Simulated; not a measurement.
# Gap series from Pd(111) / 4.75 Å vacuum / Pd(111)

Aim: how fast does the conductance fall with the vacuum gap, starting from Pd(111) / 4.75 Å vacuum / Pd(111)?

Program: an electronic-structure code. Level of theory: plane-wave DFT, LDA, PAW files; density and current solved under bias between two reservoirs (Landauer), atoms on ideal sites; PAW set soft_1. Results are calculated unless marked as measured.

### Step 1. The structure

The cell holds 22 atoms: 22 Pd. Cell: a = 2.751 Å, b = 2.751 Å, c = 63.666 Å, α = 90.0°, β = 90.0°, γ = 120.0°. It derives from Pd. Regions: left lead, 11 atoms (11 Pd); right lead, 11 atoms (11 Pd). Vacuum lies along c.

### Step 2. The sweep at 4.75 Å

The density is solved on a 8×8 mesh with one point along the slab's normal, since vacuum closes the cell; the transmission takes a finer 18×18 mesh, because tunnelling weighs small parts of the zone. The current is taken at 300 K, and the energy step of 0.036 eV resolves that Fermi function; the density is filled with the wider smearing of 0.1 eV, which the coarser mesh needs. The outer part of each lead acts as a reservoir.

input.yaml

```yaml
crystal:
  lattice:
    - [2.7505039575, 0.0, 0.0]
    - [-1.3752519787, 2.3820063004, 0.0]
    - [0.0, 0.0, 63.6655415419]
  atoms:
    - { symbol: Pd, position: [0.0, 0.0, 0.109949587] }
    - { symbol: Pd, position: [0.3333333333, 0.6666666667, 0.1452241959] }
    - { symbol: Pd, position: [0.6666666667, 0.3333333333, 0.1804988048] }
    - { symbol: Pd, position: [0.0, 0.0, 0.2157734137] }
    - { symbol: Pd, position: [0.3333333333, 0.6666666667, 0.2510480225] }
    - { symbol: Pd, position: [0.6666666667, 0.3333333333, 0.2863226314] }
    - { symbol: Pd, position: [0.0, 0.0, 0.3215972403] }
    - { symbol: Pd, position: [0.3333333333, 0.6666666667, 0.3568718492] }
    - { symbol: Pd, position: [0.6666666667, 0.3333333333, 0.3921464581] }
    - { symbol: Pd, position: [0.0, 0.0, 0.427421067] }
    - { symbol: Pd, position: [0.3333333333, 0.6666666667, 0.4626956758] }
    - { symbol: Pd, position: [0.0, 0.0, 0.5373043242] }
    - { symbol: Pd, position: [0.3333333333, 0.6666666667, 0.572578933] }
    - { symbol: Pd, position: [0.6666666667, 0.3333333333, 0.6078535419] }
    - { symbol: Pd, position: [0.0, 0.0, 0.6431281508] }
    - { symbol: Pd, position: [0.3333333333, 0.6666666667, 0.6784027597] }
    - { symbol: Pd, position: [0.6666666667, 0.3333333333, 0.7136773686] }
    - { symbol: Pd, position: [0.0, 0.0, 0.7489519775] }
    - { symbol: Pd, position: [0.3333333333, 0.6666666667, 0.7842265863] }
    - { symbol: Pd, position: [0.6666666667, 0.3333333333, 0.8195011952] }
    - { symbol: Pd, position: [0.0, 0.0, 0.8547758041] }
    - { symbol: Pd, position: [0.3333333333, 0.6666666667, 0.890050413] }
kpoints:
  mp_grid: { grid: [8, 8, 1] }
hamiltonian:
  xc: lda
  pseudopotentials: { kind: paw, paw: { folder: soft_1 }, xc_functional: pbe }
scf:
  occupations: { method: fermi_dirac, width: 0.1 }
  max_iter: 80
output:
  current_voltage:
    leads: [[4, 5], [15, 16]]
    bias: [0.6]
    kmesh: [18, 18]
    de: 0.036
    electrode_ends: [10, 11]
  write_potential: true
  write_density: true
  volumetric_format: npy
  elf: true
```

Started as:

```sh
> dft run input.yaml --threads 4 --pin off --max-ram 15360MiB --backend cpu --events-out ev --progress --plain --runs-dir out
```

Numbers of over 12 decimals in the logs are rounded to 6 here.

Log:

```text
Engine: dft, x86_64-unknown-linux-gnu
Pseudopotentials: kind: paw
Pseudopotential: Pd, paw, valence charge 18, recommended cutoff 420 eV (normal), soft_1/Pd.paw
Functional definition: SPW92
  exchange = slater_x
  correlation = pw_c
Crystal: 22 atoms, lattice volume = 417.119 Å³
Basis set: ecut = 420 eV, 8151 PW (Γ)
Bands: 238, of which v1, the nominal top of the filled ones, is band 198 counted from 1 (197 counted from 0)
Symmetry: 12 space group operations
Space group: P-3m1 (ITA 164), of the structure as read, at distance tolerance 7.5e-5 Å
k-points: 10 of 64
Non-local potential: Pd, projectors of the file, l = 0: 2, l = 1: 2, l = 2: 2, l = 3: 1
PAW form: soft (Blöchl's): semilocal exchange-correlation on the pseudo side does not see the compensation charge
PAW frozen core: Pd, regenerated for the run's functional, and the local potential with it (the file was generated under x = pbe(κ = 0.804, μ = 0.219515), c = pbe(β = 0.066725))
PAW one-centre angular grid: Pd, 590 points (default); XC on 64 Gauss nodes
Initial density: superposition of atomic densities (neutral atoms: chi_scale 0, normalization atom)
Initial wavefunctions: pseudopotential atomic-orbital guess
Functional: x = slater, c = lda
SCF iter   1: F=—  HF=-150607.447090 eV  |F-HF|=—  |Δ(HF+E_count)|=         —  Δρ=1.58e-1  dr2=1.51e2  ethr=3.10e-3  ⟨swp⟩=5.9  Hψ=9578  notcnv=0  defer=43
preconditioner: auto → LDOS  [metal: Δε(μ)=0.013 eV  Ē_g=7.608 eV  σ=0.100 eV  W_gap=0.03  n_scr=132 (ndim 8)  ℏωp=27.0 eV  f_vac=0.211  D(μ)=45.29/eV (n_scr^D=526)  β→1.0]
SCF iter   2: F=—  HF=-150622.796608 eV  |F-HF|=—  |Δ(HF+E_count)|=    1.53e1  Δρ=2.06e-1  dr2=1.57e2  ethr=3.10e-3  ⟨swp⟩=3.9  Hψ=6347  notcnv=0  defer=157
SCF iter   3: F=—  HF=-150579.902096 eV  |F-HF|=—  |Δ(HF+E_count)|=    4.29e1  Δρ=3.26e-2  dr2=4.11e0  ethr=3.10e-3  ⟨swp⟩=2.5  Hψ=4972  notcnv=0  defer=234
SCF iter   4: F=—  HF=-150579.040872 eV  |F-HF|=—  |Δ(HF+E_count)|=   8.61e-1  Δρ=6.81e-3  dr2=6.32e-1  ethr=1.04e-3  ⟨swp⟩=2.9  Hψ=4012  notcnv=0  defer=215
SCF iter   5: F=—  HF=-150578.953034 eV  |F-HF|=—  |Δ(HF+E_count)|=   8.78e-2  Δρ=1.66e-3  dr2=4.69e-2  ethr=1.60e-4  ⟨swp⟩=2.3  Hψ=3535  notcnv=0  defer=215
SCF iter   6: F=—  HF=-150578.954773 eV  |F-HF|=—  |Δ(HF+E_count)|=   1.74e-3  Δρ=9.13e-4  dr2=1.30e-2  ethr=1.18e-5  ⟨swp⟩=2.2  Hψ=3565  notcnv=0  defer=215
SCF iter   7: F=—  HF=-150578.953899 eV  |F-HF|=—  |Δ(HF+E_count)|=   8.74e-4  Δρ=3.36e-4  dr2=3.36e-3  ethr=3.29e-6  ⟨swp⟩=2.1  Hψ=2999  notcnv=0  defer=215
SCF iter   8: F=—  HF=-150578.953838 eV  |F-HF|=—  |Δ(HF+E_count)|=   6.13e-5  Δρ=1.95e-4  dr2=3.84e-4  ethr=8.49e-7  ⟨swp⟩=1.7  Hψ=2494  notcnv=0  defer=215
SCF iter   9: F=—  HF=-150578.953818 eV  |F-HF|=—  |Δ(HF+E_count)|=   2.00e-5  Δρ=5.38e-5  dr2=1.27e-4  ethr=9.70e-8  ⟨swp⟩=2.0  Hψ=3219  notcnv=0  defer=215
SCF iter  10: F=—  HF=-150578.953816 eV  |F-HF|=—  |Δ(HF+E_count)|=   2.21e-6  Δρ=3.16e-5  dr2=2.04e-5  ethr=3.21e-8  ⟨swp⟩=1.2  Hψ=2167  notcnv=0  defer=215
SCF iter  11: F=—  HF=-150578.954482 eV  |F-HF|=—  |Δ(HF+E_count)|=   6.67e-4  Δρ=1.27e-5  dr2=3.38e-6  ethr=5.15e-9  ⟨swp⟩=1.5  Hψ=2552  notcnv=0  defer=215
SCF iter  12: F=—  HF=-150578.954482 eV  |F-HF|=—  |Δ(HF+E_count)|=   1.18e-7  Δρ=5.21e-6  dr2=6.18e-7  ethr=8.53e-10  ⟨swp⟩=1.6  Hψ=2421  notcnv=0  defer=215
SCF iter  13: F=-150578.954482 eV  HF=-150578.954482 eV  |F-HF|=4.48e-8  |Δ(HF+E_count)|=   1.86e-9  Δρ=2.05e-6  dr2=4.69e-8  ethr=2.53e-11  ⟨swp⟩=11.9  Hψ=10979  notcnv=0
SCF 1 converged in 13 iterations: F = -150578.954482 eV  dr2 = 4.69e-8
  greatest PAW one-centre occupation: 0.999 electrons in one spin orbital (limit 2), on the Pd atom at site 16 (counted from 0), in its partial waves of l = 0
bias +0 V, iteration  1: dr2 1.74e-1 eV, mean Fermi level 13.7932 eV
bias +0 V, iteration  2: dr2 4.52e-3 eV, mean Fermi level 13.7908 eV
bias +0 V, iteration  3: dr2 2.89e-3 eV, mean Fermi level 13.7941 eV
bias +0 V, iteration  4: dr2 2.63e-4 eV, mean Fermi level 13.7932 eV
bias +0 V, iteration  5: dr2 6.43e-5 eV, mean Fermi level 13.7936 eV
bias +0 V, iteration  6: dr2 7.21e-6 eV, mean Fermi level 13.7936 eV
bias +0 V, iteration  7: dr2 1.27e-6 eV, mean Fermi level 13.7936 eV
bias +0 V, iteration  8: dr2 2.62e-7 eV, mean Fermi level 13.7935 eV
bias +0 V, iteration  9: dr2 4.92e-8 eV, mean Fermi level 13.7935 eV
bias +0.6 V, iteration  1: dr2 2.99e3 eV, mean Fermi level 13.8628 eV
bias +0.6 V, iteration  2: dr2 7.82e2 eV, mean Fermi level 13.7869 eV
bias +0.6 V, iteration  3: dr2 2.64e1 eV, mean Fermi level 13.8056 eV
bias +0.6 V, iteration  4: dr2 6.71e0 eV, mean Fermi level 13.7967 eV
bias +0.6 V, iteration  5: dr2 3.41e-1 eV, mean Fermi level 13.7933 eV
bias +0.6 V, iteration  6: dr2 5.24e-2 eV, mean Fermi level 13.7926 eV
bias +0.6 V, iteration  7: dr2 1.36e-2 eV, mean Fermi level 13.7929 eV
bias +0.6 V, iteration  8: dr2 1.55e-3 eV, mean Fermi level 13.7930 eV
bias +0.6 V, iteration  9: dr2 2.78e-4 eV, mean Fermi level 13.7931 eV
bias +0.6 V, iteration 10: dr2 9.30e-4 eV, mean Fermi level 13.7933 eV
bias +0.6 V, iteration 11: dr2 3.03e-5 eV, mean Fermi level 13.7931 eV
bias +0.6 V, iteration 12: dr2 5.26e-6 eV, mean Fermi level 13.7931 eV
bias +0.6 V, iteration 13: dr2 5.91e-7 eV, mean Fermi level 13.7931 eV
bias +0.6 V, iteration 14: dr2 7.79e-8 eV, mean Fermi level 13.7931 eV
transmission: 119 of 1184 steps passed
transmission: 237 of 1184 steps passed
[...]
transmission: 1258 of 1258 steps passed
WARN: The output density's exchange-correlation potential varies sharply where the density is thin. Do not read a vacuum level from v_tot or v_xc, or from such a field of the output density. On a cell that repeats whose density bears no net charge and no dipole along the vacuum's axis use v_es (v_loc + v_h of the components); under efield.dipole_correction with no amplitude use v_es + v_field, which holds any externa [...]
SCF converged after 13 iterations
Free energy (F): -150578.954482 eV
Harris-Foulkes:  -150578.954482 eV  (|F-HF|=4.48e-8)
Internal energy: -150577.548340 eV  (E = F + TS)
E sigma→0 (E₀):  -150578.251411 eV
Entropy (-TS):   -1.406143 eV (-63.916 meV/atom)
Fermi energy:    13.789976 eV
--- Per-component energies (eV) ---
  E_band       = -5365.403181
  E_kinetic    = 9856.806973
  E_local      = -698380.012893  (includes V_loc(G=0)·N_el)
  E_nonlocal   = 8278.663802
  E_hartree    = 344074.684014
  E_xc         = -3026.282789
  E_vxc        = -3843.132709  (∫ρ·V_xc dr)
  E_paw        = -81022.880508  (= ΣΔE_a)
  E_vpaw       = -9427.110838  (= ΣTr[D̂ρ^β])
  E_aug_tail   = 0.004494  (compensation charges beyond the density's cutoff)
  E_ewald      = 269626.492416
  E_core_change = 14.976152  (= ΣΔE_core)
  E_smearing   = -1.406143  (= −TS)
  E_closure    = -0.000000  (closes the sum)
  Σ components = -150578.954482   (vs F -150578.954482, Δ=0.00e0)
--- Band table (eV; the first three rows and the last of 10) ---
  k-point 0: bands = [... 194 lower, 12.9844, 13.0496, 13.0496, 13.0498, 13.0498, 13.1342, 13.2936, 13.2936, ... 36 higher]
  k-point 1: bands = [... 194 lower, 12.8029, 12.8643, 12.8645, 12.8901, 13.0724, 13.0727, 13.1047, 13.1910, ... 36 higher]
  k-point 2: bands = [... 194 lower, 13.0023, 13.0025, 13.1269, 13.1272, 13.2044, 13.2674, 13.3361, 13.3365, ... 36 higher]
  k-point 9: bands = [... 194 lower, 13.7294, 13.7294, 13.7430, 13.7437, 18.5542, 18.5543, 18.6043, 18.6048, ... 36 higher]
--- Current–voltage curve ---
  leads      : [4, 5] from 7.00 to 29.46 and [15, 16] from 34.21 to 56.67 Å, reservoirs outside 21.29 and 42.37
  electrodes : end at 29.46 and 34.21 Å
  density    : 276 bands, filled at a thermal energy of 1.000e-1 eV; current at 300 K
  bias (V)   current (A)   every other point   every other energy   edges, levels   drop (V)   electrons moved   misfit (meV)   iterations
        +0      0.0000e0            0.0000e0             0.0000e0        0.0000e0     +0.000            0.00e0           24.9   9
      +0.6     3.4628e-6           3.3543e-6            3.4641e-6       3.9552e-9     +0.587           9.24e-3           25.9   14
  At 0 V the conductance is 5.2539e-6 S, 8.0192e13 S/m².
```

The job ended after 3.8 min (4 threads of AMD EPYC 7R13 (Zen 3), shared host; peak memory 3.7 GiB; 13 min of CPU time).

Reading the cycles: dr2 is the Hartree energy of the density residual (eV), the measure of convergence; HF is the Harris–Foulkes estimate of the energy, which meets the free energy F at convergence.

This step gave:

| Property | Result |
| --- | --- |
| free energy | -150578.9545 eV |
| energy at zero smearing | -150578.2514 eV |
| Fermi energy | 13.79 eV |
| conductance at 0 V | 8.02e13 S/m² |
| conductance at 0 V per cell | 0.06781 G₀ |
| current at 0.6 V | 3.46e-6 A |
| voltage drop at 0.6 V | 0.5869 V |
| cell area | 6.552 Å² |
| I/V at the lowest positive bias, per cell | 0.07449 G₀ |

Cell area 6.552 Å². The current through one cell, I by bias:

```csv
bias (V),"current through one cell, I (μA)"
0.000,0
0.600,3.46
```

Curves for up to five of the biases; the window between the two Fermi levels is ±V/2. The transmission per spin, zone mean by energy, zero at the mean Fermi level; read off at these points:

```csv
energy (eV),0 V,0.6 V
-0.576,-,0.105
-0.540,-,0.103
-0.504,-,0.109
-0.468,-,0.101
-0.432,-,0.0974
-0.396,-,0.0883
-0.360,-,0.0786
-0.324,-,0.0914
-0.288,0.104,0.0712
-0.252,0.100,0.0745
-0.216,0.101,0.0770
-0.180,0.0940,0.0793
-0.144,0.0872,0.0813
-0.108,0.0874,0.0783
-0.072,0.0733,0.0769
-0.036,0.0698,0.0729
0.000,0.0666,0.0739
0.036,0.0658,0.0724
0.072,0.0642,0.0750
0.108,0.0642,0.0762
0.144,0.0647,0.0713
0.180,0.0651,0.0731
0.216,0.0658,0.0692
0.252,0.0664,0.0694
0.288,0.0672,0.0698
0.324,-,0.0694
0.360,-,0.0699
0.396,-,0.0706
0.432,-,0.0718
0.468,-,0.0729
0.504,-,0.0739
0.540,-,0.0748
0.576,-,0.0744
```

Open channels of the leads at 0 V, zone mean against energy, zero at the Fermi level:

```csv
energy (eV),channels left,channels right
-0.288,1.98,1.98
-0.252,2.11,2.11
-0.216,2.02,2.02
-0.180,1.98,1.98
-0.144,1.87,1.87
-0.108,1.89,1.93
-0.072,1.62,1.62
-0.036,1.48,1.48
0.000,1.37,1.37
0.036,1.06,1.06
0.072,1.00,1.00
0.108,0.910,0.910
0.144,0.910,0.910
0.180,0.929,0.929
0.216,0.651,0.651
0.252,0.651,0.651
0.288,0.522,0.522
```

Hartree potential energy less that at 0 V, planar mean, 0.6 V against z:

```csv
z (Å),"Hartree potential energy less that at 0 V, planar mean, 0.6 V (eV)"
0.0,1.0e-5
2.5,0.138
5.0,0.269
7.5,0.299
10.0,0.299
12.5,0.297
15.0,0.295
17.5,0.293
20.0,0.294
22.5,0.296
25.0,0.297
27.5,0.296
30.0,0.290
32.5,-0.153
35.0,-0.286
37.5,-0.291
40.0,-0.290
42.5,-0.293
45.0,-0.296
47.5,-0.299
50.0,-0.300
52.5,-0.300
55.0,-0.301
57.5,-0.300
60.0,-0.201
62.5,-0.0641
```

Electrostatic potential energy in the ca plane at fractional y = 0.667, with atoms of Pd within 0.2 Å of it. With pseudopotentials it is smooth inside the atoms' cores, unlike the true potential.

Ten even steps from '0' (-42 eV) to '9' (19 eV), each cell a mean:
```
57897556899989998655898655799988999999999999
57898556899889998655898755799988999999999999
68998768998656898767899877899766799999999999
89999889986212689888999988998411489999999999
99999999983000489999999999996200169999999999
99999999983000489999999999996200169999999999
89999889985212689989999988997411379999999999
78998778998656899877899877899755799999999999
```
Columns run along c (16.0 Å, from fractional 0.72 to 0.97 of the cell; values clipped at the 3rd and 97th percentile), rows up along a (2.8 Å). Atoms in or near the plane, at fractional coordinates: Pd at (0.78, 0.33), Pd at (0.89, 0.33).

ELF in the ca plane at fractional y = 0.667, with atoms of Pd within 0.2 Å of it. It is the smooth field of the valence electrons, not physical close to the nuclei.

Ten even steps from '0' (0.00) to '9' (0.44), each cell a mean:
```
86445887544444445888545788644444443210000000
86445887544444445888545788644445443210000000
75445676445787544676544576544677643210000000
54334444448989744454434444446999963210000000
44333444459757854444333444447965984210000000
44333444459757854444333444447965984210000000
44334444448989844444433444446988963210000000
65445665445787544566444566544688743210000000
```
Columns run along c (16.0 Å, from fractional 0.72 to 0.97 of the cell), rows up along a (2.8 Å). Atoms in or near the plane, at fractional coordinates: Pd at (0.78, 0.33), Pd at (0.89, 0.33).

Valence density in the ca plane at fractional y = 0.667, with atoms of Pd within 0.2 Å of it. It is the smooth field of the valence electrons, not physical close to the nuclei.

Ten steps, logarithmic in the rise over the least value, from '0' (0 e/Å³) to '9' (14 e/Å³), each cell a mean:
```
54223554222222222455322455321222210000000000
54223554222222222455322455321222210000000000
43222443223454322344222344322355320000000000
22112222224787422222211222223688631000000000
21111122236999632221111122124899841000000000
21111222236999632221111122224899841000000000
22112222225787522222211222223688631000000000
43222443223454322343222344322455421000000000
```
Columns run along c (16.0 Å, from fractional 0.72 to 0.97 of the cell), rows up along a (2.8 Å). Atoms in or near the plane, at fractional coordinates: Pd at (0.78, 0.33), Pd at (0.89, 0.33).

I/V at 0.6 V is 0.07449 G0 per cell.

By hand: at 0.6 V the transmission averages 0.0742 per spin between −V/2 and V/2, so I ≈ G0 T V = 7.748×10⁻⁵ S × 0.0742 × 0.6 V = 3.5e-6 A, against 3.5e-6 A from the program's sum.

(Part 1 of 2 ends here.)

[Logs are printed without paths, hosts, clocks, repeated set-up lines and the standing remarks that a program may print on its own settings, such as how far it seeks lower states.]

[Hosts, paths, dates, database ids (printed as entryN), source tags and the programs' standing remarks are cut or masked in the printed files.]
